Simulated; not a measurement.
**Simulated STM of Au(110)-(1x3)-Cu surface alloy**

What would an STM show on Au(110)-(1x3)-Cu surface alloy at several biases?

Main program and level: unnamed code; plane-wave DFT, PBE, built-in PAW, in the first sound run; inputs show where later runs differ.

**1. Set-up**

The cell holds 15 atoms: 14 Au and 1 Cu. Cell: a = 12.240 Å, b = 2.885 Å, c = 23.070 Å, α = 90.0°, β = 90.0°, γ = 90.0°. Vacuum lies along c.

**2. Relaxing the slab**

The structure is relaxed first, because levels and dipoles at a surface follow the positions of the outer atoms.

The input, input.yaml:

```yaml
crystal:
  lattice:
    - [12.24, 0.0, 0.0]
    - [0.0, 2.8849956672, 0.0]
    - [0.0, 0.0, 23.0699913345]
  atoms:
    - { symbol: Au, position: [0.0, 0.0, 0.3684440049] }
    - { symbol: Au, position: [0.33333333, 0.0, 0.3684440049] }
    - { symbol: Au, position: [0.66666667, 0.0, 0.3684440049] }
    - { symbol: Au, position: [0.16666667, 0.5, 0.4309710259] }
    - { symbol: Au, position: [0.5, 0.5, 0.4309710259] }
    - { symbol: Au, position: [0.83333333, 0.5, 0.4309710259] }
    - { symbol: Au, position: [0.0, 0.0, 0.493498047] }
    - { symbol: Au, position: [0.33333333, 0.0, 0.493498047] }
    - { symbol: Au, position: [0.66666667, 0.0, 0.493498047] }
    - { symbol: Au, position: [0.16666667, 0.5, 0.556025068] }
    - { symbol: Au, position: [0.5, 0.5, 0.556025068] }
    - { symbol: Au, position: [0.83333333, 0.5, 0.556025068] }
    - { symbol: Au, position: [0.0, 0.0, 0.6185520891] }
    - { symbol: Au, position: [0.33333333, 0.0, 0.6185520891] }
    - { symbol: Cu, position: [0.66666667, 0.0, 0.6315559951] }
kpoints:
  mp_grid: { grid: [3, 10, 1] }
hamiltonian:
  xc: pbe
scf:
  occupations: { method: fermi_dirac, width: 0.1 }
  convergence: { dr2_threshold: 1.0e-08 }
efield:
  axis: 3
  dipole_correction: true
  ramp_position: 0.97
  ramp_width: 0.06
relax:
  f_tol: 0.015
  max_steps: 90
  constraints: [{ sites: [0, 1, 2, 3, 4, 5] }]
output:
  write_potential: true
  write_density: true
  volumetric_format: npy
```

Launch:

```sh
$ dft run input.yaml --threads 4 --pin off --max-ram 12288MiB --backend cpu --events-out ev --progress --plain --runs-dir out
```

Numbers of over 12 decimals in the logs are rounded to 6 here.

Log:

```text
Engine: dft, aarch64-unknown-linux-gnu
Pseudopotentials: kind: paw
Pseudopotential: Au, paw, valence charge 19, recommended cutoff 420 eV (normal), Au.paw
Pseudopotential: Cu, paw, valence charge 19, recommended cutoff 420 eV (normal), Cu.paw
Functional definition: PBE
  parameter kappa = 0.804
  parameter beta = 0.066725
  exchange = pbe_x(kappa = kappa, mu = beta*pi^2/3)
  correlation = pbe_c(beta = beta)
Crystal: 15 atoms, lattice volume = 814.656 Å³
Basis set: ecut = 420 eV, 15873 PW (Γ), exchange–correlation on 180×40×320 points (8 copies of the dense FFT grid, shifted against one another)
Bands: 171, of which v1, the nominal top of the filled ones, is band 143 counted from 1 (142 counted from 0)
Symmetry: 4 space group operations
Space group: Pmm2 (ITA 25), of the structure as read, at distance tolerance 9.3e-5 Å
k-points: 12 of 30
Non-local potential: Au, projectors of the file, l = 0: 3, l = 1: 2, l = 2: 2, l = 3: 1
Non-local potential: Cu, projectors of the file, l = 0: 3, l = 1: 2, l = 2: 3, l = 3: 1
PAW form: soft (Blöchl's): semilocal exchange-correlation on the pseudo side does not see the compensation charge
PAW one-centre angular grid: Au, 590 points (default); XC on 64 Gauss nodes
PAW one-centre angular grid: Cu, 590 points (default); XC on 64 Gauss nodes
Initial density: superposition of atomic densities (neutral atoms: chi_scale 0, normalization atom), corrected by the library's trained network
Initial wavefunctions: pseudopotential atomic-orbital guess
Functional: x = pbe(κ = 0.804, μ = 0.219515), c = pbe(β = 0.066725)
SCF iter   1: F=—  HF=-190710.800007 eV  |F-HF|=—  |Δ(HF+E_count)|=         —  Δρ=2.18e-3  dr2=2.92e-1  ethr=1.77e-3  p=0.033 e·Å  D=7.22e-3 V/Å  ΔV_dip=-0.17 eV  dr2_dipole=8.29e-4  V_vac-E_F(+/−)=4.46/4.62 eV  ⟨swp⟩=7.5  Hψ=8360  notcnv=0  defer=119
efield: sawtooth ramp at fractional position 0.9700 (set: `efield.ramp_position`, or a place that a band, a saddle search or an elastic batch's reference lends), width 0.0600; the density the first Hamiltonian is built on has a dipole p = 0.033 e·Å; the dipole correction subtracts the counter field D = 7.22e-3 V/Å, which shifts the + side's vacuum level by -0.17 eV against the − side's; the planar-averaged density in the ramp window peaks in size at 9.5e-6 e/Å³
preconditioner: auto → LDOS  [metal: Δε(μ)=0.081 eV  Ē_g=8.198 eV  σ=0.100 eV  W_gap=0.19  n_scr=142 (ndim 8)  ℏωp=16.7 eV  f_vac=0.620  D(μ)=3.24/eV (n_scr^D=16)  β→1.0]
SCF iter   2: F=—  HF=-190710.862681 eV  |F-HF|=—  |Δ(HF+E_count)|=   6.27e-2  Δρ=2.59e-3  dr2=3.87e-1  ethr=1.03e-4  p=0.061 e·Å  D=1.35e-2 V/Å  ΔV_dip=-0.31 eV  dr2_dipole=2.44e-3  V_vac-E_F(+/−)=4.86/5.17 eV  ⟨swp⟩=3.1  Hψ=4465  notcnv=0  defer=167
SCF iter   3: F=—  HF=-190710.812665 eV  |F-HF|=—  |Δ(HF+E_count)|=   5.00e-2  Δρ=8.33e-4  dr2=1.17e-2  ethr=1.03e-4  p=0.045 e·Å  D=9.99e-3 V/Å  ΔV_dip=-0.23 eV  dr2_dipole=1.44e-4  V_vac-E_F(+/−)=4.70/4.93 eV  ⟨swp⟩=2.0  Hψ=3010  notcnv=0  defer=167
SCF iter   4: F=—  HF=-190710.809868 eV  |F-HF|=—  |Δ(HF+E_count)|=   2.80e-3  Δρ=3.68e-4  dr2=8.65e-4  ethr=4.09e-6  p=0.050 e·Å  D=1.11e-2 V/Å  ΔV_dip=-0.26 eV  dr2_dipole=2.77e-7  V_vac-E_F(+/−)=4.69/4.95 eV  ⟨swp⟩=2.3  Hψ=3656  notcnv=0  defer=145
SCF iter   5: F=—  HF=-190710.809766 eV  |F-HF|=—  |Δ(HF+E_count)|=   1.03e-4  Δρ=2.35e-4  dr2=2.83e-4  ethr=3.03e-7  p=0.049 e·Å  D=1.08e-2 V/Å  ΔV_dip=-0.25 eV  dr2_dipole=4.59e-7  V_vac-E_F(+/−)=4.70/4.95 eV  ⟨swp⟩=2.8  Hψ=3685  notcnv=0  defer=145
SCF iter   6: F=—  HF=-190710.809714 eV  |F-HF|=—  |Δ(HF+E_count)|=   5.19e-5  Δρ=3.57e-5  dr2=8.40e-6  ethr=9.92e-8  p=0.049 e·Å  D=1.08e-2 V/Å  ΔV_dip=-0.25 eV  dr2_dipole=6.18e-9  V_vac-E_F(+/−)=4.70/4.95 eV  ⟨swp⟩=2.1  Hψ=3693  notcnv=0  defer=145
SCF iter   7: F=—  HF=-190710.809892 eV  |F-HF|=—  |Δ(HF+E_count)|=   1.78e-4  Δρ=1.74e-5  dr2=1.50e-6  ethr=2.95e-9  p=0.049 e·Å  D=1.09e-2 V/Å  ΔV_dip=-0.25 eV  dr2_dipole=6.82e-9  V_vac-E_F(+/−)=4.70/4.95 eV  ⟨swp⟩=2.0  Hψ=2950  notcnv=0  defer=142
SCF iter   8: F=—  HF=-190710.809893 eV  |F-HF|=—  |Δ(HF+E_count)|=   8.00e-7  Δρ=4.83e-6  dr2=1.54e-7  ethr=5.27e-10  p=0.049 e·Å  D=1.09e-2 V/Å  ΔV_dip=-0.25 eV  dr2_dipole=3.83e-11  V_vac-E_F(+/−)=4.70/4.95 eV  ⟨swp⟩=2.0  Hψ=3606  notcnv=0  defer=142
SCF iter   9: F=-190710.809893 eV  HF=-190710.809893 eV  |F-HF|=3.55e-8  |Δ(HF+E_count)|=   1.28e-7  Δρ=1.10e-6  dr2=7.61e-9  ethr=3.51e-12  p=0.049 e·Å  D=1.09e-2 V/Å  ΔV_dip=-0.25 eV  dr2_dipole=8.85e-11  V_vac-E_F(+/−)=4.70/4.95 eV  ⟨swp⟩=8.4  Hψ=15430  notcnv=0
SCF 1 converged in 9 iterations: F = -190710.809893 eV  dr2 = 7.61e-9
  greatest PAW one-centre occupation: 1.000 electrons in one spin orbital (limit 2), on the Au atom at site 11 (counted from 0), in its partial waves of l = 0
relax step   1: F+E_penalty+E_count = -190710.80989309 eV  Δ(F+E_penalty+E_count) = +0.000e0 eV  max|allowed force component| = 1.241e0 eV/Å  Δτ_max = 0.0000 Å  (9 SCF iters, accepted)
Initial density: handed on by an earlier stage of this run
Initial wavefunctions: those handed on with the density
iter 1 solved again at ethr=1.17e-4 eV; its pass at ethr=3.10e-3 eV (dr2=3.34e-1 eV) is discarded
SCF iter   1: F=—  HF=-190711.516124 eV  |F-HF|=—  |Δ(HF+E_count)|=         —  Δρ=6.80e-3  dr2=3.34e-1  ethr=1.17e-4  p=0.049 e·Å  D=1.09e-2 V/Å  ΔV_dip=-0.25 eV  dr2_dipole=2.02e-2  V_vac-E_F(+/−)=4.69/4.95 eV  ⟨swp⟩=1.9  Hψ=8058  notcnv=0  defer=150
efield: sawtooth ramp at fractional position 0.9700 (set: `efield.ramp_position`, or a place that a band, a saddle search or an elastic batch's reference lends), width 0.0600; the density the first Hamiltonian is built on has a dipole p = 0.049 e·Å; the dipole correction subtracts the counter field D = 1.09e-2 V/Å, which shifts the + side's vacuum level by -0.25 eV against the − side's; the planar-averaged density in the ramp window peaks in size at 1.3e-5 e/Å³
preconditioner: auto → LDOS  [metal: Δε(μ)=0.072 eV  Ē_g=8.255 eV  σ=0.100 eV  W_gap=0.18  n_scr=142 (ndim 8)  ℏωp=16.7 eV  f_vac=0.620  D(μ)=3.46/eV (n_scr^D=16)  β→1.0]
SCF iter   2: F=—  HF=-190711.573816 eV  |F-HF|=—  |Δ(HF+E_count)|=   5.77e-2  Δρ=9.26e-3  dr2=5.36e-1  ethr=1.17e-4  p=0.047 e·Å  D=1.04e-2 V/Å  ΔV_dip=-0.24 eV  dr2_dipole=1.57e-2  V_vac-E_F(+/−)=4.71/4.95 eV  ⟨swp⟩=3.2  Hψ=4082  notcnv=0  defer=152
SCF iter   3: F=—  HF=-190711.471704 eV  |F-HF|=—  |Δ(HF+E_count)|=   1.02e-1  Δρ=8.70e-4  dr2=1.22e-2  ethr=1.17e-4  p=0.052 e·Å  D=1.16e-2 V/Å  ΔV_dip=-0.27 eV  dr2_dipole=1.14e-3  V_vac-E_F(+/−)=4.68/4.95 eV  ⟨swp⟩=2.0  Hψ=4200  notcnv=0  defer=176
[...]
SCF iter   9: F=-190711.670640 eV  HF=-190711.670640 eV  |F-HF|=3.00e-7  |Δ(HF+E_count)|=   4.92e-7  Δρ=8.11e-7  dr2=6.10e-9  ethr=3.51e-12  p=0.043 e·Å  D=9.59e-3 V/Å  ΔV_dip=-0.22 eV  dr2_dipole=2.29e-10  V_vac-E_F(+/−)=4.74/4.96 eV  ⟨swp⟩=8.0  Hψ=14396  notcnv=0
SCF 3 converged in 9 iterations: F = -190711.670640 eV  dr2 = 6.10e-9
relax step   3: F+E_penalty+E_count = -190711.67063983 eV  Δ(F+E_penalty+E_count) = -2.006e-1 eV  max|allowed force component| = 2.389e-1 eV/Å  Δτ_max = 0.1950 Å  (9 SCF iters, accepted)
[...]
relax step   4: F+E_penalty+E_count = -190711.70808083 eV  Δ(F+E_penalty+E_count) = -3.744e-2 eV  max|allowed force component| = 6.026e-2 eV/Å  Δτ_max = 0.0743 Å  (9 SCF iters, accepted)
[...]
relax step   5: F+E_penalty+E_count = -190711.71041178 eV  Δ(F+E_penalty+E_count) = -2.331e-3 eV  max|allowed force component| = 1.551e-2 eV/Å  Δτ_max = 0.0333 Å  (9 SCF iters, accepted)
SCF iter   1: F=—  HF=-190711.710659 eV  |F-HF|=—  |Δ(HF+E_count)|=         —  Δρ=2.64e-4  dr2=4.93e-4  ethr=3.05e-6  p=0.037 e·Å  D=8.22e-3 V/Å  ΔV_dip=-0.19 eV  dr2_dipole=5.30e-6  V_vac-E_F(+/−)=4.77/4.96 eV  ⟨swp⟩=3.0  Hψ=3878  notcnv=0  defer=168
efield: sawtooth ramp at fractional position 0.9700 (set: `efield.ramp_position`, or a place that a band, a saddle search or an elastic batch's reference lends), width 0.0600; the density the first Hamiltonian is built on has a dipole p = 0.037 e·Å; the dipole correction subtracts the counter field D = 8.22e-3 V/Å, which shifts the + side's vacuum level by -0.19 eV against the − side's; the planar-averaged density in the ramp window peaks in size at 1.4e-5 e/Å³
preconditioner: auto → LDOS  [metal: Δε(μ)=0.108 eV  Ē_g=8.278 eV  σ=0.100 eV  W_gap=0.26  n_scr=142 (ndim 8)  ℏωp=16.7 eV  f_vac=0.620  D(μ)=3.71/eV (n_scr^D=16)  β→1.0]
SCF iter   2: F=—  HF=-190711.710575 eV  |F-HF|=—  |Δ(HF+E_count)|=   8.42e-5  Δρ=1.70e-4  dr2=3.52e-4  ethr=1.73e-7  p=0.037 e·Å  D=8.31e-3 V/Å  ΔV_dip=-0.19 eV  dr2_dipole=4.30e-6  V_vac-E_F(+/−)=4.77/4.96 eV  ⟨swp⟩=2.9  Hψ=4298  notcnv=0  defer=168
SCF iter   3: F=—  HF=-190711.710487 eV  |F-HF|=—  |Δ(HF+E_count)|=   8.75e-5  Δρ=5.64e-5  dr2=2.57e-5  ethr=1.24e-7  p=0.036 e·Å  D=8.08e-3 V/Å  ΔV_dip=-0.19 eV  dr2_dipole=1.11e-6  V_vac-E_F(+/−)=4.77/4.96 eV  ⟨swp⟩=2.1  Hψ=3313  notcnv=0  defer=168
SCF iter   4: F=—  HF=-190711.710425 eV  |F-HF|=—  |Δ(HF+E_count)|=   6.19e-5  Δρ=3.52e-5  dr2=6.15e-6  ethr=9.02e-9  p=0.037 e·Å  D=8.14e-3 V/Å  ΔV_dip=-0.19 eV  dr2_dipole=2.27e-8  V_vac-E_F(+/−)=4.77/4.96 eV  ⟨swp⟩=2.3  Hψ=3627  notcnv=0  defer=168
SCF iter   5: F=—  HF=-190711.710627 eV  |F-HF|=—  |Δ(HF+E_count)|=   2.01e-4  Δρ=6.62e-6  dr2=3.83e-7  ethr=2.16e-9  p=0.037 e·Å  D=8.15e-3 V/Å  ΔV_dip=-0.19 eV  dr2_dipole=1.94e-8  V_vac-E_F(+/−)=4.77/4.96 eV  ⟨swp⟩=2.5  Hψ=3656  notcnv=0  defer=168
SCF iter   6: F=—  HF=-190711.710627 eV  |F-HF|=—  |Δ(HF+E_count)|=   2.81e-8  Δρ=1.84e-6  dr2=1.50e-8  ethr=1.34e-10  p=0.037 e·Å  D=8.14e-3 V/Å  ΔV_dip=-0.19 eV  dr2_dipole=1.38e-10  V_vac-E_F(+/−)=4.77/4.96 eV  ⟨swp⟩=2.8  Hψ=2982  notcnv=0  defer=168
SCF iter   7: F=-190711.710627 eV  HF=-190711.710627 eV  |F-HF|=1.00e-8  |Δ(HF+E_count)|=   3.45e-8  Δρ=6.80e-7  dr2=3.38e-9  ethr=3.51e-12  p=0.037 e·Å  D=8.14e-3 V/Å  ΔV_dip=-0.19 eV  dr2_dipole=1.79e-11  V_vac-E_F(+/−)=4.77/4.96 eV  ⟨swp⟩=9.5  Hψ=13432  notcnv=0
SCF 6 converged in 7 iterations: F = -190711.710627 eV  dr2 = 3.38e-9
relax step   6: F+E_penalty+E_count = -190711.71062685 eV  Δ(F+E_penalty+E_count) = -2.151e-4 eV  max|allowed force component| = 5.205e-3 eV/Å  Δτ_max = 0.0120 Å  (7 SCF iters, accepted)
NSCF: frozen V_eff on 12 k-points
the band table was solved once a step of the walk had ended and its energy, with any forces and stress, was formed, with the checks that follow a solve (10209 applications of the Hamiltonian). They found nothing against the state; the energy, forces and stress were not computed again (output.eigenvalues in the input reference)
SCF converged after 7 iterations
Free energy (F): -190711.710627 eV
Harris-Foulkes:  -190711.710627 eV  (|F-HF|=1.00e-8)
Internal energy: -190711.580746 eV  (E = F + TS)
E sigma→0 (E₀):  -190711.645686 eV
Entropy (-TS):   -0.129881 eV (-8.659 meV/atom)
Fermi energy:    2.875280 eV
Dipole field:    D = 0.008139 V/Å  (p = 0.036644 e·Å, saw-weighted, corrected)
Work function:   Φ+ = 4.7725 eV   Φ− = 4.9603 eV
Levels:          The Fermi level and band energies are counted from a zero that moves with the ramp; work functions are not
--- Per-component energies (eV) ---
  E_band       = -8116.055406
  E_kinetic    = 8756.555169
  E_local      = -401649.915324  (includes V_loc(G=0)·N_el)
  E_nonlocal   = 1440.863042
  E_hartree    = 196410.499789
  E_xc         = -3268.505708
  E_vxc        = -3950.022578  (∫ρ·V_xc dr)
  E_paw        = -137567.848507  (= ΣΔE_a)
  E_vpaw       = -5534.705857  (= ΣTr[D̂ρ^β])
  E_aug_tail   = 0.020388  (compensation charges beyond the density's cutoff)
  E_efield     = 0.000149  (sawtooth field / dipole correction)
  E_vefield    = 0.145532  (∫n·V_field dr)
  E_ewald      = 145166.750255
  E_smearing   = -0.129881  (= −TS)
  E_closure    = 0.000000  (closes the sum)
  Σ components = -190711.710627   (vs F -190711.710627, Δ=0.00e0)
--- Forces (eV/Å), atoms counted from 1 ---
  atom   1  Au     0.01700673    -0.00000000     0.15857924
  atom   2  Au    -0.01700673     0.00000000     0.15857924
  atom   3  Au    -0.00000000     0.00000000     0.15666894
  atom   4  Au     0.00000000    -0.00000000    -0.13427461
  atom   5  Au    -0.00401629     0.00000000    -0.16908642
  atom   6  Au     0.00401629    -0.00000000    -0.16908642
  atom   7  Au    -0.00054583    -0.00000000    -0.00042665
  atom   8  Au     0.00054583     0.00000000    -0.00042665
  atom   9  Au    -0.00000000    -0.00000000     0.00520490
  atom  10  Au    -0.00000000     0.00000000     0.00318586
  atom  11  Au    -0.00245728     0.00000000     0.00075969
  atom  12  Au     0.00245728    -0.00000000     0.00075969
  atom  13  Au     0.00259166     0.00000000    -0.00465399
  atom  14  Au    -0.00259166    -0.00000000    -0.00465399
  atom  15  Cu     0.00000000     0.00000000    -0.00115462
  max |Σ_I F_I| component: 2.58e-5 eV/Å
--- Band table (eV; the first three rows and the last of 12) ---
  k-point 0: bands = [... 139 lower, 1.3623, 1.4134, 1.5703, 1.5800, 1.6212, 1.9304, 2.0330, 3.1516, ... 24 higher]
  k-point 1: bands = [... 139 lower, 1.2993, 1.4464, 1.6054, 1.9254, 1.9881, 2.4317, 2.5151, 3.4384, ... 24 higher]
  k-point 2: bands = [... 139 lower, 1.4272, 1.4593, 1.8932, 2.6776, 2.7807, 3.1913, 3.3033, 3.9598, ... 24 higher]
  k-point 11: bands = [... 139 lower, 3.3564, 3.5645, 3.6704, 3.9307, 4.2266, 4.3710, 5.0079, 5.6044, ... 24 higher]
--- Relaxed structure (6 steps of the walk, 6 accepted, 0 SCFs on fresh bases) ---
  F+E_penalty+E_count = -190711.71062685 eV   max|allowed force component| = 5.205e-3 eV/Å
  atoms:
    - { symbol: Au, position: [1.6666666713405221e-9, 0.0, 0.368444] }
    - { symbol: Au, position: [0.333333, 0.0, 0.368444] }
    - { symbol: Au, position: [0.666667, 0.0, 0.368444] }
    - { symbol: Au, position: [0.166667, 0.500000, 0.430971] }
    - { symbol: Au, position: [0.500000, 0.500000, 0.430971] }
    - { symbol: Au, position: [0.833333, 0.500000, 0.430971] }
    - { symbol: Au, position: [-0.00245022, 0, 0.497819] }
    - { symbol: Au, position: [0.335784, 0, 0.497819] }
    - { symbol: Au, position: [0.666667, 0, 0.497433] }
    - { symbol: Au, position: [0.166667, 0.500000, 0.564904] }
    - { symbol: Au, position: [0.504948, 0.500000, 0.570635] }
    - { symbol: Au, position: [0.828386, 0.500000, 0.570635] }
    - { symbol: Au, position: [0.000169918, 0, 0.624999] }
    - { symbol: Au, position: [0.333163, 0, 0.624999] }
    - { symbol: Cu, position: [0.666667, 0, 0.611804] }
```

The job ended after 4.9 min (4 threads of Arm Neoverse V2, shared host; peak memory 3.2 GiB).

Step by step:

```
step  energy less that of the first step (eV)  largest force component (eV/Å)
   1                                   0.0000                          1.2411
   2                                  -0.6602                          0.9281
   3                                  -0.8607                          0.2389
   4                                  -0.8982                          0.0603
   5                                  -0.9005                          0.0155
   6                                  -0.9007                          0.0052
```

Forces are held to the 4 operations that the run works with; a distortion that breaks them can't arise in this run.

The atoms that moved most (Å):

```
atom      dx     dy      dz  length
Cu15   0.000  0.000  -0.456   0.456
Au11   0.061  0.000   0.337   0.342
Au12  -0.061  0.000   0.337   0.342
Au10   0.000  0.000   0.205   0.205
Au13   0.002  0.000   0.149   0.149
Au14  -0.002  0.000   0.149   0.149
 Au8   0.030  0.000   0.100   0.104
 Au7  -0.030  0.000   0.100   0.104
```

This step gave:

| Item | Value |
| --- | --- |
| energy at zero smearing | -190711.6457 eV |
| work function, upper face | 4.773 eV |
| work function, lower face | 4.960 eV |
| dipole along the normal | 0.03664 e·Å |
| step between the vacuum levels | -0.1878 eV |

The relaxation took 6 steps and lowered the energy by 0.90 eV; the largest force on the free atoms ends at 0.0052 eV/Å.

The work function of the upper face is 4.77 eV.

(Continued in part 2 of 3.)

[Logs are printed without paths, hosts, clocks, repeated set-up lines and the standing remarks that a program may print on its own settings, such as how far it seeks lower states.]

[Hosts, paths, dates, database ids (printed as entryN), source tags and the programs' standing remarks are cut or masked in the printed files.]
